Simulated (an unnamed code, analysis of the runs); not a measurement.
# A homologous series of junctions, from chain of 1 furan ring with thiolate ends, between Au (111) faces with adatoms, part 2 of 3

Wanted: G and thermopower along the series, and a fit against length.

unnamed code; DFT PBE, plane waves, PAW; relaxation of a junction, electrodes held but for their tips (the session's first sound run).

So far, conductance of the junction (G₀): step 3 (transmission between the leads, 83 atoms, molecule …) 0.858.

### Step 6. Transmission, 90 atoms, molecule oligofuran 2, thiolate ends, units 2

This step: DFT PBE, plane waves, PAW; transmission of a junction between electrodes (unnamed code).

The transmission is computed for this geometry in the same way.

The input, input.yaml:

```yaml
crystal:
  lattice:
    - [8.8246926292, 0.0, 0.0]
    - [4.4123463146, 7.6424079975, 0.0]
    - [0.0, 0.0, 30.8998134445]
  atoms:
    - { symbol: Au, position: [0.722222222, 0.722222222, 0.0] }
    - { symbol: Au, position: [0.722222222, 0.055555556, 0.0] }
    - { symbol: Au, position: [0.722222222, 0.388888889, 0.0] }
    - { symbol: Au, position: [0.055555556, 0.722222222, 0.0] }
    - { symbol: Au, position: [0.055555556, 0.055555556, 0.0] }
    - { symbol: Au, position: [0.055555556, 0.388888889, 0.0] }
    - { symbol: Au, position: [0.388888889, 0.722222222, 0.0] }
    - { symbol: Au, position: [0.388888889, 0.055555556, 0.0] }
[... 78 atom lines left out ...]
    - { symbol: Au, position: [0.944444444, 0.277777778, 0.922272116] }
    - { symbol: Au, position: [0.277777778, 0.611111111, 0.922272116] }
    - { symbol: Au, position: [0.277777778, 0.944444444, 0.922272116] }
    - { symbol: Au, position: [0.277777778, 0.277777778, 0.922272116] }
kpoints:
  mp_grid: { grid: [4, 4, 1] }
scf:
  occupations: { method: fermi_dirac, width: 0.1 }
hamiltonian:
  xc: pbe
output:
  transmission: { leads: [[81, 0]], e_range: [-0.7, 0.7], de: 0.035, kmesh: [4, 4] }
  dos: { projected: true, e_range: [-5, 4] }
  write_potential: true
  write_density: true
  volumetric_format: npy
```

The run is started by

```bash
$ dft run input.yaml --threads 16 --pin off --max-ram 61440MiB --backend cuda --events-out ev --progress --plain --runs-dir out --max-vram 78GiB
```

The job ended after 3.9 min (1 × NVIDIA GB200 with 16 threads of Arm Neoverse V2, shared host; peak memory 19 GiB; 27 min of CPU time).

The conductance is 0.698 G₀; the transmission at the nearest energy alone would give 0.854 G₀, so T(E) varies within the thermal window. The conductance is 0.81 times that of the last run that gave one. The lead's Hamiltonian steps by 25.2 meV, which the program calls too much for a lead. The largest term of the program's error estimate is 47 %, from the steps of its leads' Hamiltonians or their offsets.

### Step 7. Conductance and thermopower from T(E), 90 atoms

This step: Landauer integrals over the computed T(E), interpolated linearly between its energies (analysis of the runs above).

T(E) held rigid; rough near sharp steps of T(E). The conductance at 300 K by shift of the leads' level:

```
shift of the leads' level (eV)  conductance at 300 K (G₀)
                        -0.350                     0.0551
                        -0.300                     0.0707
                        -0.250                     0.0975
                        -0.200                      0.150
                        -0.150                      0.257
                        -0.100                      0.451
                        -0.050                      0.668
                         0.000                      0.685
                         0.050                      0.470
                         0.100                      0.257
                         0.150                      0.137
                         0.200                      0.083
                         0.250                     0.0608
                         0.300                     0.0481
                         0.350                     0.0354
```

The thermopower is 22.9 μV/K. The Lorenz ratio is 0.61, where the Wiedemann-Franz law gives 1. These values rest on a semilocal level alignment and on the mesh across the current. Moving the level by up to 0.1 eV either way gives -68 to 93 μV/K.

### Step 8. Relaxing the junction, 97 atoms, molecule oligofuran 3, thiolate ends, units 3

This step: DFT PBE, plane waves, PAW; relaxation of a junction, electrodes held but for their tips (unnamed code).

System of this step: chain of 3 furan rings with thiolate ends, between Au (111) faces with adatoms. The cell holds 97 atoms: 74 Au, 2 S, 12 C, 3 O and 6 H. Its edges and angles: a = 8.825 Å, b = 8.825 Å, c = 36.196 Å, α = 90.0°, β = 90.0°, γ = 60.0°. Electrodes: Au (111) 3x3 face with an adatom; the apex atoms were set 14.916 Å apart; the free molecule is Sc1ccc(-c2ccc(-c3ccc(S)o3)o2)o1. Regions: lower lead, 37 atoms (37 Au); bridge, 23 atoms (2 S, 12 C, 3 O and 6 H); upper lead, 37 atoms (37 Au). The structure is stacked along c, and the current runs across the ab planes.

The input, input.yaml:

```yaml
crystal:
  lattice:
    - [8.8246926292, 0.0, 0.0]
    - [4.4123463146, 7.6424079975, 0.0]
    - [0.0, 0.0, 36.1961886104]
  atoms:
    - { symbol: Au, position: [0.722222222, 0.722222222, 0.0] }
    - { symbol: Au, position: [0.722222222, 0.055555556, 0.0] }
    - { symbol: Au, position: [0.722222222, 0.388888889, 0.0] }
    - { symbol: Au, position: [0.055555556, 0.722222222, 0.0] }
    - { symbol: Au, position: [0.055555556, 0.055555556, 0.0] }
    - { symbol: Au, position: [0.055555556, 0.388888889, 0.0] }
    - { symbol: Au, position: [0.388888889, 0.722222222, 0.0] }
    - { symbol: Au, position: [0.388888889, 0.055555556, 0.0] }
    - { symbol: Au, position: [0.388888889, 0.388888889, 0.0] }
    - { symbol: Au, position: [0.833333333, 0.833333333, 0.066354421] }
    - { symbol: Au, position: [0.833333333, 0.166666667, 0.066354421] }
    - { symbol: Au, position: [0.833333333, 0.5, 0.066354421] }
    - { symbol: Au, position: [0.166666667, 0.833333333, 0.066354421] }
    - { symbol: Au, position: [0.166666667, 0.166666667, 0.066354421] }
    - { symbol: Au, position: [0.166666667, 0.5, 0.066354421] }
    - { symbol: Au, position: [0.5, 0.833333333, 0.066354421] }
    - { symbol: Au, position: [0.5, 0.166666667, 0.066354421] }
    - { symbol: Au, position: [0.5, 0.5, 0.066354421] }
    - { symbol: Au, position: [0.944444444, 0.944444444, 0.132708841] }
    - { symbol: Au, position: [0.944444444, 0.277777778, 0.132708841] }
    - { symbol: Au, position: [0.944444444, 0.611111111, 0.132708841] }
    - { symbol: Au, position: [0.277777778, 0.944444444, 0.132708841] }
    - { symbol: Au, position: [0.277777778, 0.277777778, 0.132708841] }
    - { symbol: Au, position: [0.277777778, 0.611111111, 0.132708841] }
    - { symbol: Au, position: [0.611111111, 0.944444444, 0.132708841] }
    - { symbol: Au, position: [0.611111111, 0.277777778, 0.132708841] }
    - { symbol: Au, position: [0.611111111, 0.611111111, 0.132708841] }
    - { symbol: Au, position: [0.055555556, 0.055555556, 0.199063262] }
    - { symbol: Au, position: [0.055555556, 0.388888889, 0.199063262] }
    - { symbol: Au, position: [0.055555556, 0.722222222, 0.199063262] }
[... 61 atom lines left out ...]
    - { symbol: Au, position: [0.944444444, 0.611111111, 0.933645579] }
    - { symbol: Au, position: [0.944444444, 0.944444444, 0.933645579] }
    - { symbol: Au, position: [0.944444444, 0.277777778, 0.933645579] }
    - { symbol: Au, position: [0.277777778, 0.611111111, 0.933645579] }
    - { symbol: Au, position: [0.277777778, 0.944444444, 0.933645579] }
    - { symbol: Au, position: [0.277777778, 0.277777778, 0.933645579] }
kpoints:
  mp_grid: { grid: [2, 2, 1] }
scf:
  occupations: { method: fermi_dirac, width: 0.1 }
hamiltonian:
  xc: pbe
relax:
  constraints:
    - { sites: [0, 1, 2, 3, 4, 5, 6, 7, 8, 9, 10, 11, 12, 13, 14, 15, 16, 17, 18, 19, 20, 21, 22, 23, 24, 25, 26, 27, 28, 29, 30, 31, 32, 33, 34, 35, 61, 62, 63, 64, 65, 66, 67, 68, 69, 70, 71, 72, 73, 74, 75, 76, 77, 78, 79, 80, 81, 82, 83, 84, 85, 86, 87, 88, 89, 90, 91, 92, 93, 94, 95, 96] }
  f_tol: 0.05
  max_steps: 35
```

Wall time 42 s (1 × NVIDIA GB200 with 16 threads); peak memory 1.9 GiB.

Step by step:

```
step  energy less that of the first step (eV)  largest force component (eV/Å)
   1                                   0.0000                          1.2513
   2                                  -0.4209                          1.0069
   3                                  -0.6326                          0.6795
   4                                  -0.6925                          0.1103
   5                                  -0.7005                          0.0719
   6                                  -0.7104                          0.0720
   7                                  -0.7225                          0.1276
   8                                  -0.7364                          0.1001
   9                                  -0.7491                          0.1228
  10                                  -0.7582                          0.1141
  11                                  -0.7625                          0.1290
  12                                  -0.7660                          0.1700
  13                                  -0.7702                          0.1172
  14                                  -0.7776                          0.0494
  15                                  -0.7776                          0.0495
  16                                  -0.7799                          0.0554
  17                                  -0.7812                          0.0381
  18                                  -0.7812                          0.0380
```

The atoms that moved most (Å):

```
atom     dx      dy      dz  length
 S54  0.968  -1.231  -0.375   1.610
 S38  0.968   1.231   0.375   1.610
 H60  1.189  -0.984  -0.043   1.544
 H55  1.189   0.983   0.043   1.544
 C52  1.203  -0.905  -0.177   1.516
 C39  1.203   0.905   0.177   1.516
 C51  1.243  -0.837  -0.099   1.501
 C40  1.243   0.837   0.099   1.501
```

The largest force component on a free atom ends at 0.038 eV/Å, under the limit of 0.05. The apex atoms end 15.09 Å apart, and their nearest bridge atoms lie at 2.32 Å (Au–S) and 2.32 Å (Au–S).

### Step 9. Transmission, 97 atoms, molecule oligofuran 3, thiolate ends, units 3

This step: DFT PBE, plane waves, PAW; transmission of a junction between electrodes (unnamed code).

The input, input.yaml:

```yaml
crystal:
  lattice:
    - [8.8246926292, 0.0, 0.0]
    - [4.4123463146, 7.6424079975, 0.0]
    - [0.0, 0.0, 36.1961886104]
  atoms:
    - { symbol: Au, position: [0.722222222, 0.722222222, 4.2e-09] }
    - { symbol: Au, position: [0.722222222, 0.055555556, 4.2e-09] }
    - { symbol: Au, position: [0.722222222, 0.388888889, 4.2e-09] }
    - { symbol: Au, position: [0.055555556, 0.722222222, 4.2e-09] }
    - { symbol: Au, position: [0.0555555555, 0.055555556, 4.2e-09] }
    - { symbol: Au, position: [0.0555555555, 0.388888889, 4.2e-09] }
    - { symbol: Au, position: [0.388888889, 0.722222222, 4.2e-09] }
    - { symbol: Au, position: [0.3888888885, 0.055555556, 4.2e-09] }
    - { symbol: Au, position: [0.388888889, 0.388888889, 4.2e-09] }
    - { symbol: Au, position: [0.8333333335, 0.833333333, 0.0663544247] }
    - { symbol: Au, position: [0.833333333, 0.166666667, 0.0663544247] }
    - { symbol: Au, position: [0.833333333, 0.5, 0.0663544247] }
    - { symbol: Au, position: [0.166666667, 0.833333333, 0.0663544247] }
    - { symbol: Au, position: [0.1666666665, 0.166666667, 0.0663544247] }
    - { symbol: Au, position: [0.166666667, 0.5, 0.0663544247] }
    - { symbol: Au, position: [0.5, 0.833333333, 0.0663544247] }
    - { symbol: Au, position: [0.5, 0.166666667, 0.0663544247] }
    - { symbol: Au, position: [0.5, 0.5, 0.0663544247] }
    - { symbol: Au, position: [0.9444444445, 0.944444444, 0.1327088452] }
    - { symbol: Au, position: [0.944444444, 0.277777778, 0.1327088452] }
    - { symbol: Au, position: [0.9444444445, 0.611111111, 0.1327088452] }
    - { symbol: Au, position: [0.277777778, 0.944444444, 0.1327088452] }
    - { symbol: Au, position: [0.277777778, 0.277777778, 0.1327088452] }
    - { symbol: Au, position: [0.277777778, 0.611111111, 0.1327088452] }
    - { symbol: Au, position: [0.6111111115, 0.944444444, 0.1327088452] }
    - { symbol: Au, position: [0.611111111, 0.277777778, 0.1327088452] }
    - { symbol: Au, position: [0.611111111, 0.611111111, 0.1327088452] }
    - { symbol: Au, position: [0.0555555555, 0.055555556, 0.1990632657] }
    - { symbol: Au, position: [0.0555555555, 0.388888889, 0.1990632657] }
    - { symbol: Au, position: [0.055555556, 0.722222222, 0.1990632657] }
[... 61 atom lines left out ...]
    - { symbol: Au, position: [0.9444444445, 0.611111111, 0.9336455832] }
    - { symbol: Au, position: [0.9444444445, 0.944444444, 0.9336455832] }
    - { symbol: Au, position: [0.944444444, 0.277777778, 0.9336455832] }
    - { symbol: Au, position: [0.277777778, 0.611111111, 0.9336455832] }
    - { symbol: Au, position: [0.277777778, 0.944444444, 0.9336455832] }
    - { symbol: Au, position: [0.277777778, 0.277777778, 0.9336455832] }
kpoints:
  mp_grid: { grid: [4, 4, 1] }
scf:
  occupations: { method: fermi_dirac, width: 0.1 }
hamiltonian:
  xc: pbe
output:
  transmission: { leads: [[88, 0]], e_range: [-0.7, 0.7], de: 0.035, kmesh: [4, 4] }
  dos: { projected: true, e_range: [-5, 4] }
  write_potential: true
  write_density: true
  volumetric_format: npy
```

Elapsed: 8.1 min, on 1 × NVIDIA GB200 with 16 threads; peak memory 18 GiB.

The transmission, one spin by energy, zero at the Fermi level:

```
energy (eV)  transmission, one spin
     -0.700                   0.382
     -0.630                   0.197
     -0.560                   0.136
     -0.490                   0.116
     -0.420                   0.122
     -0.350                   0.155
     -0.315                   0.178
     -0.245                    0.22
     -0.175                   0.333
     -0.105                   0.657
     -0.035                   0.943
      0.000                   0.738
      0.035                    0.49
      0.105                   0.191
      0.175                  0.0916
      0.245                  0.0681
      0.315                  0.0960
      0.350                  0.0628
      0.420                  0.0178
      0.490                  0.0106
      0.560                 0.00780
      0.630                 0.00625
      0.700                 0.00526
```

The conductance is 0.686 G₀. The conductance is 0.98 times that of the last run that gave one. The lead's Hamiltonian steps by 22.3 meV, which the program lets pass, though it counts in the error estimate. The largest term of the program's error estimate is 38 %, from the steps of its leads' Hamiltonians or their offsets.

### Step 10. The series together

Times are for 1 × NVIDIA GB200 with 16 threads of Arm Neoverse V2, shared host. The runs compared:

```
no.                     molecule  units  transmission at the energy nearest the Fermi level, one spin  step of the lead's Hamiltonian (meV)  conductance of the junction (S/m²)  conductance of the junction (G₀)  added resistance times area (Ω um²)     time  memory (GiB)
  1  oligofuran 1, thiolate ends      1                                                        0.8945                                  24.3                             9.86e13                            0.8585                             0.009007  2.7 min            17
  2  oligofuran 2, thiolate ends      2                                                        0.8543                                  25.2                             8.02e13                            0.6977                              0.01134  3.9 min            19
  3  oligofuran 3, thiolate ends      3                                                        0.7381                                  22.3                             7.88e13                            0.6856                              0.01157  8.1 min            18
```

[end of part 2 of 3]

[Logs are printed without paths, hosts, clocks, repeated set-up lines and the standing remarks that a program may print on its own settings, such as how far it seeks lower states.]

[Hosts, paths, dates, database ids (printed as entryN), source tags and the programs' standing remarks are cut or masked in the printed files.]
